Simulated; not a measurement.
**What other settings do to the phonons of KRbLi2S2 (built on the sites of a database entry of KLiS)**

Wanted: the effect of changed and faulty phonon settings on KRbLi2S2 (built on the sites of a database entry of KLiS).

Calculated with an electronic-structure code; DFT LDA, scalar-relativistic, plane waves, PAW.

The structure was built from a prototype and need not be the compound's stable phase.

**1. The structure**

The structure is trigonal, space group P-3m1 (No. 164). The conventional cell has a = 4.124 Å, b = 4.124 Å, c = 8.978 Å, α = 90.00°, β = 90.00°, γ = 120.00°. Rb has 6 S at 3.34 Å and 6 Li at 3.36 Å nearest. K has 6 Li at 3.19 Å and 6 S at 3.20 Å nearest. Nearest to Li lie 3 S at 2.38 Å. S has 3 Li at 2.38 Å and 3 K at 3.20 Å and 3 Rb at 3.34 Å nearest. Farther neighbours and most contacts between anions are not listed.

As a file:

```cif
data_structure
_symmetry_space_group_name_H-M 'P 1'
_symmetry_Int_Tables_number 1
_cell_length_a 4.1240
_cell_length_b 4.1240
_cell_length_c 8.9780
_cell_angle_alpha 90.000
_cell_angle_beta 90.000
_cell_angle_gamma 120.000
_cell_volume 132.23
loop_
_atom_site_label
_atom_site_type_symbol
_atom_site_fract_x
_atom_site_fract_y
_atom_site_fract_z
_atom_site_occupancy
Rb1 Rb 0.00000 0.00000 0.00000 1
K2 K 0.00000 0.00000 0.50000 1
Li3 Li 0.66667 0.33333 0.26361 1
Li4 Li 0.33333 0.66667 0.73639 1
S5 S 0.33333 0.66667 0.26128 1
S6 S 0.66667 0.33333 0.73872 1
```

**2. Zone-centre response**

The cell comes from relaxations at this level that are not shown. The zone centre comes first: it holds the modes that light can see, as far as symmetry allows. The response to a homogeneous field gives the Born charges and the dielectric tensor.

input.yaml

```yaml
crystal:
  lattice:
    - [4.1239751096, 0.0, 0.0]
    - [-2.0619875548, 3.5714672095, 0.0]
    - [0.0, 0.0, 8.9779735595]
  atoms:
    - { symbol: Rb, position: [0.0, 0.0, 0.0] }
    - { symbol: K, position: [0.0, 0.0, 0.5] }
    - { symbol: Li, position: [0.6666666667, 0.3333333333, 0.2636111702] }
    - { symbol: Li, position: [0.3333333333, 0.6666666667, 0.7363888298] }
    - { symbol: S, position: [0.3333333333, 0.6666666667, 0.2612785185] }
    - { symbol: S, position: [0.6666666667, 0.3333333333, 0.7387214815] }
kpoints:
  mp_grid: { grid: [6, 6, 2] }
hamiltonian:
  xc: lda
scf:
  occupations: { method: fixed }
output:
  eigenvalues: true
phonons:
  method: dfpt
  dielectric: true
  rigid_motions: translations
```

The run is started by

```sh
dft run input.yaml --threads 8 --pin off --max-ram 14336MiB --backend cpu --events-out ev --progress --plain --runs-dir out
```

Numbers of over 12 decimals in the logs are rounded to 6 here.

What it wrote:

```text
Engine: dft, x86_64-unknown-linux-gnu
Pseudopotentials: kind: paw
Pseudopotential: Rb, paw, valence charge 9, recommended cutoff 420 eV (normal), Rb.paw
Pseudopotential: K, paw, valence charge 9, recommended cutoff 420 eV (normal), K.paw
Pseudopotential: Li, paw, valence charge 3, recommended cutoff 420 eV (normal), Li.paw
Pseudopotential: S, paw, valence charge 6, recommended cutoff 420 eV (normal), S.paw
Functional definition: SPW92
  exchange = slater_x
  correlation = pw_c
Crystal: 6 atoms, lattice volume = 132.233 Å³
Basis set: ecut = 420 eV, 2551 PW (Γ), exchange–correlation on 60×60×128 points (8 copies of the dense FFT grid, shifted against one another)
Bands: 24, of which v1, the nominal top of the filled ones, is band 18 counted from 1 (17 counted from 0)
Symmetry: 12 space group operations
k-points: 26 of 72 (irreducible under 2 space group operations, time reversal used)
Non-local potential: Rb, projectors of the file, l = 0: 3, l = 1: 2, l = 2: 2
Non-local potential: K, projectors of the file, l = 0: 3, l = 1: 2, l = 2: 2
Non-local potential: Li, projectors of the file, l = 0: 3, l = 1: 2, l = 2: 1
Non-local potential: S, projectors of the file, l = 0: 2, l = 1: 2, l = 2: 2
PAW form: soft (Blöchl's): semilocal exchange-correlation on the pseudo side does not see the compensation charge
PAW frozen core: Rb, regenerated for the run's functional, and the local potential with it (the file was generated under x = pbe(κ = 0.804, μ = 0.219515), c = pbe(β = 0.066725))
PAW frozen core: K, regenerated for the run's functional, and the local potential with it (the file was generated under x = pbe(κ = 0.804, μ = 0.219515), c = pbe(β = 0.066725))
PAW frozen core: S, regenerated for the run's functional, and the local potential with it (the file was generated under x = pbe(κ = 0.804, μ = 0.219515), c = pbe(β = 0.066725))
PAW one-centre angular grid: Rb, 110 points (default); XC on 64 Gauss nodes
PAW one-centre angular grid: K, 110 points (default); XC on 64 Gauss nodes
PAW one-centre angular grid: Li, 110 points (default); XC on 64 Gauss nodes
PAW one-centre angular grid: S, 110 points (default); XC on 64 Gauss nodes
Initial density: superposition of atomic densities (neutral atoms: chi_scale 0, normalization atom), corrected by the library's trained network
Initial wavefunctions: pseudopotential atomic-orbital guess
Functional: x = slater, c = lda
SCF iter   1: F=—  HF=-6816.833752 eV  |F-HF|=—  |Δ(HF+E_count)|=         —  Δρ=5.86e-3  dr2=4.17e-2  ethr=1.77e-3  ⟨swp⟩=4.9  Hψ=2473  notcnv=0  defer=103
preconditioner: auto → Resta (q_TF=auto, 2.196 Å⁻¹)  ε∞=3.1  [insulator: Δε(μ)=2.525 eV  Ē_g=11.885 eV  n_scr=24 (ndim 8)  ℏωp=17.1 eV  f_vac=0.004  ε∞_Penn≈3.1]
SCF iter   2: F=—  HF=-6816.817344 eV  |F-HF|=—  |Δ(HF+E_count)|=   1.64e-2  Δρ=2.96e-3  dr2=8.29e-3  ethr=1.16e-4  ⟨swp⟩=2.0  Hψ=1330  notcnv=0  defer=104
SCF iter   3: F=—  HF=-6816.813877 eV  |F-HF|=—  |Δ(HF+E_count)|=   3.47e-3  Δρ=5.20e-4  dr2=4.34e-4  ethr=2.30e-5  ⟨swp⟩=2.0  Hψ=1100  notcnv=0  defer=104
SCF iter   4: F=—  HF=-6816.813827 eV  |F-HF|=—  |Δ(HF+E_count)|=   4.94e-5  Δρ=1.21e-4  dr2=1.84e-5  ethr=1.20e-6  ⟨swp⟩=2.0  Hψ=730  notcnv=0  defer=99
SCF iter   5: F=—  HF=-6816.813827 eV  |F-HF|=—  |Δ(HF+E_count)|=   4.06e-8  Δρ=2.48e-5  dr2=7.50e-7  ethr=5.12e-8  ⟨swp⟩=2.3  Hψ=873  notcnv=0  defer=72
SCF iter   6: F=—  HF=-6816.813830 eV  |F-HF|=—  |Δ(HF+E_count)|=   3.01e-6  Δρ=5.12e-6  dr2=7.26e-8  ethr=2.08e-9  ⟨swp⟩=2.0  Hψ=737  notcnv=0  defer=48
SCF iter   7: F=—  HF=-6816.813830 eV  |F-HF|=—  |Δ(HF+E_count)|=   4.89e-9  Δρ=1.39e-6  dr2=4.80e-9  ethr=2.02e-10  ⟨swp⟩=2.0  Hψ=736  notcnv=0  defer=48
SCF iter   8: F=—  HF=-6816.813830 eV  |F-HF|=—  |Δ(HF+E_count)|=  7.65e-10  Δρ=3.86e-7  dr2=3.78e-10  ethr=1.33e-11  ⟨swp⟩=2.0  Hψ=913  notcnv=0  defer=48
SCF iter   9: F=-6816.813830 eV  HF=-6816.813830 eV  |F-HF|=4.55e-12  |Δ(HF+E_count)|=  4.09e-11  Δρ=8.37e-8  dr2=1.88e-11  ethr=1.00e-12  ⟨swp⟩=13.0  Hψ=4441  notcnv=0
SCF 1 converged in 9 iterations: F = -6816.813830 eV  dr2 = 1.88e-11
  greatest PAW one-centre occupation: 1.000 electrons in one spin orbital (limit 2), on the Li atom at site 3 (counted from 0), in its partial waves of l = 0
DFPT response loops at Γ: preconditioner auto → Resta (q_TF=auto, 2.196 Å⁻¹)  ε∞=4.8 (no band partly filled); β = 1.00, the filter's whole step (`scf.mixing.beta` (0.50) is not read by the response loops at its default; to damp them type it under 1.00, their step now; it binds the ground state too); Broyden in place of MSR1
── the response to a field inside a basis, on 8×8×4 k-points: an SCF that follows is theirs, and a resumed run solves both again ──
Bands: 19, of which v1, the nominal top of the filled ones, is band 18 counted from 1 (17 counted from 0)
k-points: 72 of 256 (irreducible under 4 space group operations)
Initial density: handed on by an earlier stage of this run
Initial wavefunctions: pseudopotential atomic-orbital guess (no wavefunctions were taken with the density)
Eigensolver: Dense (72 Hₖ)
SCF iter   1: F=—  HF=-6816.809762 eV  |F-HF|=—  |Δ(HF+E_count)|=         —  Δρ=8.77e-5  dr2=2.78e-6  ethr=1.00e-1
preconditioner: auto → Resta (q_TF=auto, 2.196 Å⁻¹)  ε∞=3.7  [insulator: Δε(μ)=2.879 eV  Ē_g=10.347 eV  n_scr=24 (ndim 8)  ℏωp=17.1 eV  f_vac=0.002  ε∞_Penn≈3.7]
SCF iter   2: F=—  HF=-6816.809763 eV  |F-HF|=—  |Δ(HF+E_count)|=   6.97e-7  Δρ=4.69e-5  dr2=7.42e-7  ethr=7.71e-9
SCF iter   3: F=-6816.809763 eV  HF=-6816.809763 eV  |F-HF|=5.98e-9  |Δ(HF+E_count)|=   3.39e-7  Δρ=3.08e-6  dr2=2.28e-8  ethr=2.06e-9
SCF 1 converged in 3 iterations: F = -6816.809763 eV  dr2 = 2.28e-8
DFPT response loops at Γ: preconditioner auto → Resta (q_TF=auto, 2.196 Å⁻¹)  ε∞=4.6 (no band partly filled); β = 1.00, the filter's whole step (`scf.mixing.beta` (0.50) is not read by the response loops at its default; to damp them type it under 1.00, their step now; it binds the ground state too); Broyden in place of MSR1
WARN: field response: ε∞ stands inside a basis, on 8×8×4 points; the force constants stand on the 6×6×2 k-mesh, whose period is 10.17 times the interband length at k = (0.0000, 0.0000, 0.0000), direct gap 2.621 eV, under 14: take them and everything formed from them as unconverged, and compare with a denser kpoints.mp_grid
SCF converged after 9 iterations
Free energy (F): -6816.813830 eV
Harris-Foulkes:  -6816.813830 eV  (|F-HF|=4.55e-12)
Internal energy: -6816.813830 eV  (E = F + TS)
E sigma→0 (E₀):  -6816.813830 eV
Fermi energy:    3.640627 eV
--- Per-component energies (eV) ---
  E_band       = -334.548675
  E_kinetic    = 709.771362
  E_local      = -1504.573459  (includes V_loc(G=0)·N_el)
  E_nonlocal   = 185.761740
  E_hartree    = 443.155653
  E_xc         = -479.073489
  E_vxc        = -507.377476  (∫ρ·V_xc dr)
  E_paw        = -4441.112531  (= ΣΔE_a)
  E_vpaw       = -104.442178  (= ΣTr[D̂ρ^β])
  E_aug_tail   = 0.000028  (compensation charges beyond the density's cutoff)
  E_ewald      = -1731.578288
  E_core_change = 0.835154  (= ΣΔE_core)
  E_smearing   = -0.000000  (= −TS)
  E_closure    = 0.000000  (closes the sum)
  Σ components = -6816.813830   (vs F -6816.813830, Δ=0.00e0)
--- Band table (eV; the first three rows and the last of 26) ---
  k-point 0: bands = [... 14 lower, 3.4114, 3.4114, 3.6406, 3.6406, 6.2621, 8.6294, 9.2777, 9.3244, ... 2 higher]
  k-point 1: bands = [... 14 lower, 3.5055, 3.5055, 3.5383, 3.5383, 7.4579, 8.0078, 8.9977, 9.2591, ... 2 higher]
  k-point 2: bands = [... 14 lower, 3.0525, 3.2499, 3.2735, 3.4380, 6.8769, 8.5556, 8.9472, 9.2152, ... 2 higher]
  k-point 25: bands = [... 14 lower, 2.7038, 2.7283, 3.0421, 3.1976, 7.4621, 7.7574, 9.1767, 9.3291, ... 2 higher]
--- Phonons (Γ-DFPT): 8 representative perturbations + reference, on 26 of 72 k-points (Σ response iterations 24) ---
  k mesh reduced under 2 symmetry operations, with k and −k counted as one. Each operation leaves every solved perturbation unchanged. A smaller set is not considered because the run solves the response to a homogeneous field
  ASR residual: 2.679e-4 → 0.000e0 eV/Å²; symmetrization residual: 1.132e-6 eV/Å²
  ASR residual per site (eV/Å²): 2.68e-4 2.52e-5 4.53e-6 4.53e-6 1.55e-5 1.55e-5
  Γ frequencies (cm⁻¹): 0.00 0.00 0.00 80.59 80.59 111.42 111.42 128.06 141.00 141.00 151.82 164.63 288.30 308.36 400.21 400.21 400.41 400.41
  ε∞ (high-frequency dielectric tensor):
        3.674060    -0.000000     0.000000
       -0.000000     3.674060     0.000000
        0.000000     0.000000     3.942674
  ε⁰ (static dielectric tensor: ions relaxed, cell fixed):
        7.045894     0.000000    -0.000000
        0.000000     7.045894    -0.000000
       -0.000000    -0.000000     9.644807
  ε⁰ − ε∞ (ionic part):
        3.371833     0.000000    -0.000000
        0.000000     3.371833    -0.000000
       -0.000000    -0.000000     5.702134
  softest optical mode at Γ: 80.59 cm⁻¹; the repairs (sum rule, projections) moved no ω² at Γ by more than (1.28 cm⁻¹)²
  Born effective charges Z* (e; rows j = field, columns β = displacement):
    site 0:
         1.01369   -0.00000   -0.00000
         0.00000    1.01369    0.00000
         0.00000    0.00000    1.38622
    site 1:
         0.98668   -0.00000    0.00000
        -0.00000    0.98668    0.00000
         0.00000    0.00000    1.24145
    site 2:
         1.03569   -0.00000    0.00000
        -0.00000    1.03569    0.00000
         0.00000    0.00000    0.61404
    site 3:
         1.03569   -0.00000    0.00000
        -0.00000    1.03569    0.00000
         0.00000    0.00000    0.61404
    site 4:
        -2.03587    0.00000   -0.00000
         0.00000   -2.03587   -0.00000
        -0.00000   -0.00000   -1.92788
    site 5:
        -2.03587    0.00000   -0.00000
         0.00000   -2.03587   -0.00000
        -0.00000   -0.00000   -1.92788
  Z* charge neutrality: 1.792e-3 e pre-enforcement
  solved inside a basis spanned on kpoints, on 8×8×4 k-points, its susceptibility summed on 10×10×4: ε∞ is read to err by 1.2e-2, Z* by 1.0e-2 e (field_mesh: kpoints solves on kpoints); Z* is corrected for what the basis lacks
  optical modes at Γ without the LO–TO term, one row a degenerate level:
      ω (cm⁻¹)  modes    IR ((D/Å)²/amu)
         80.59      2             0.2457
        111.42      2             0.0000
        128.06      1             2.9097
        141.00      2             4.7155
        151.82      1             0.0000
        164.63      1             3.9973
        288.30      1             2.3772
        308.36      1             0.0000
        400.21      2             0.0000
        400.41      2            22.9363
  optical modes at Γ + LO–TO along q̂ = [1.0000, 0.0000, 0.0000]:
      ω (cm⁻¹)  modes    IR ((D/Å)²/amu)
         80.59      1             0.1229
         82.16      1             0.0272
        111.42      2             0.0000
[...]
optical modes at Γ + LO–TO along q̂ = [0.0000, 1.0000, 0.0000]:
      ω (cm⁻¹)  modes    IR ((D/Å)²/amu)
[...]
400.41      1            11.4682
        462.24      1            12.6634
  optical modes at Γ + LO–TO along q̂ = [0.0000, 0.0000, 1.0000]:
      ω (cm⁻¹)  modes    IR ((D/Å)²/amu)
         80.59      2             0.2457
        111.42      2             0.0000
        141.00      2             4.7155
        141.00      1             0.1884
        151.82      1             0.0000
        214.67      1             3.7040
        308.36      1             0.0000
        314.06      1             5.3918
        400.21      2             0.0000
        400.41      2            22.9363
```

It took 14 s on 8 threads of Intel Xeon Platinum 8559C (Emerald Rapids), shared host; peak memory 1 GiB; 92 s of CPU time.

Reading the cycles: dr2 is the Hartree energy of the density residual (eV), the measure of convergence; HF is the Harris–Foulkes estimate of the energy, which meets the free energy F at convergence.

A gap read on the k-mesh alone can miss the band edges.

Numbers from this step:

```yaml
gap_on_the_k_mesh: 2.621 eV
volume_per_atom: 22.04 Å³
sum_rule_residual_before_enforcement: 2.68e-4 eV/Å²
miss_of_the_charge_sum_rule: 0.001792 e
estimated_error_of_the_dielectric_tensor: 0.01243
estimated_error_of_the_born_charges: 0.009995 e
point_group: -3m
highest_optical_mode_at_the_zone_centre_no_lo_to_term: 400.4 cm⁻¹
lowest_optical_zone_centre_mode: 80.59 cm⁻¹
mean_high_frequency_dielectric_constant: 3.764
largest_born_charge_third_of_the_trace: -2.000 e
mean_static_dielectric_constant: 7.912
top_of_the_zone_centre_spectrum_with_the_field: 462.2 cm⁻¹
```

Without the LO-TO term. Patterns of degenerate modes are one choice out of their space. Modes at Γ, with each element's share of the kinetic energy:

| mode | frequency (cm⁻¹) | symmetry | Rb % | K % | Li % | S % |
| --- | --- | --- | --- | --- | --- | --- |
| 1 | 0.0 | acoustic | 42 | 19 | 7 | 32 |
| 2 | 0.0 | acoustic | 42 | 19 | 7 | 32 |
| 3 | 0.0 | acoustic | 42 | 19 | 7 | 32 |
| 4 | 80.6 | Eu | 54 | 33 | 2 | 11 |
| 5 | 80.6 | Eu | 54 | 33 | 2 | 11 |
| 6 | 111.4 | Eg | 0 | 0 | 16 | 84 |
| 7 | 111.4 | Eg | 0 | 0 | 16 | 84 |
| 8 | 128.1 | A2u | 53 | 6 | 0 | 41 |
| 9 | 141.0 | Eu | 4 | 47 | 6 | 42 |
| 10 | 141.0 | Eu | 4 | 47 | 6 | 42 |
| 11 | 151.8 | A1g | 0 | 0 | 19 | 81 |
| 12 | 164.6 | A2u | 3 | 71 | 1 | 26 |
| 13 | 288.3 | A2u | 2 | 4 | 92 | 2 |
| 14 | 308.4 | A1g | 0 | 0 | 81 | 19 |
| 15 | 400.2 | Eg | 0 | 0 | 84 | 16 |
| 16 | 400.2 | Eg | 0 | 0 | 84 | 16 |
| 17 | 400.4 | Eu | 0 | 0 | 84 | 15 |
| 18 | 400.4 | Eu | 0 | 0 | 84 | 15 |

Displacements in mode 4 (80.6 cm⁻¹), the largest set to 1:
```
Rb1 -0.01  0.86  0.00
K2   0.01 -1.00  0.00
Li3  0.00 -0.44  0.00
Li4  0.00 -0.44  0.00
S5   0.00 -0.44  0.00
S6   0.00 -0.44  0.00
```

Displacements in mode 9 (141.0 cm⁻¹), the largest set to 1:
```
Rb1  0.00  0.20  0.00
K2   0.02  1.00  0.00
Li3 -0.01 -0.62  0.00
Li4 -0.01 -0.62  0.00
S5  -0.01 -0.74  0.00
S6  -0.01 -0.74  0.00
```

Before it was imposed, the acoustic sum rule was missed by 2.7e-4 eV/Å² and the charge sum rule by 0.0018 e. Small misses are needed for a sound result but don't prove that mesh and cutoff are converged. The lowest optical mode is real, 80.6 cm⁻¹.

The log warns of the k mesh: “the force constants stand on the 6×6×2 k-mesh, whose period is 10.17 times the interband length at k = (0.0000, 0.0000, 0.0000), direct gap 2.621 eV, under 14: take them and everything formed from them as unconverged”.

(Continued in part 2 of 3.)

[Logs are printed without paths, hosts, clocks, repeated set-up lines and the standing remarks that a program may print on its own settings, such as how far it seeks lower states.]

[Hosts, paths, dates, database ids (printed as entryN), source tags and the programs' standing remarks are cut or masked in the printed files.]
